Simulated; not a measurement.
Entries from a set of simulations; values are calculated unless marked as measured.

```json
{"subject": "CsNaLi2S2 (built on the sites of a database entry of NaLiS): relaxing the cell for a phonon run", "lattice_ang": [[4.0525, 0.0, 0.0], [-0.0, 4.0525, 0.0], [0.0, 0.0, 7.9035]], "atoms": [["Cs", 0.5, 0.0, 0.6438], ["Na", 1.0, 0.5, 0.2603], ["Li", 0.5, 0.5, 0.0148], ["Li", 1.0, 0.0, 0.0148], ["S", 0.5, 0.0, 0.203], ["S", 0.0, 0.5, 0.8633]], "method": "DFT LDA, scalar-relativistic, plane waves, PAW", "program": "unnamed code", "settings_of_one_run": "cutoff 420 eV, 8×8×4 k-mesh, fixed occupations", "cost": "4 runs, 23 s in all on 8 threads of Arm Neoverse V2, shared host (the runs of this entry)", "notes": "The structure was built from a prototype and need not be the compound’s stable phase. Spin-orbit coupling is left out, which can matter for the heavy elements here. The starting cell was built on a prototype and not taken from a measurement, so the phase need not exist.", "results": {"space_group_after_relaxation_within_0p01_a": "P4mm", "lattice_constant_a": "4.053 Å", "lattice_constant_b": "4.053 Å", "lattice_constant_c": "7.903 Å", "volume_per_atom": "21.6 Å³", "gap_on_the_k_mesh": "2.21 eV"}}
```

[Logs are printed without paths, hosts, clocks, repeated set-up lines and the standing remarks that a program may print on its own settings, such as how far it seeks lower states.]

[Hosts, paths, dates, database ids (printed as entryN), source tags and the programs' standing remarks are cut or masked in the printed files.]
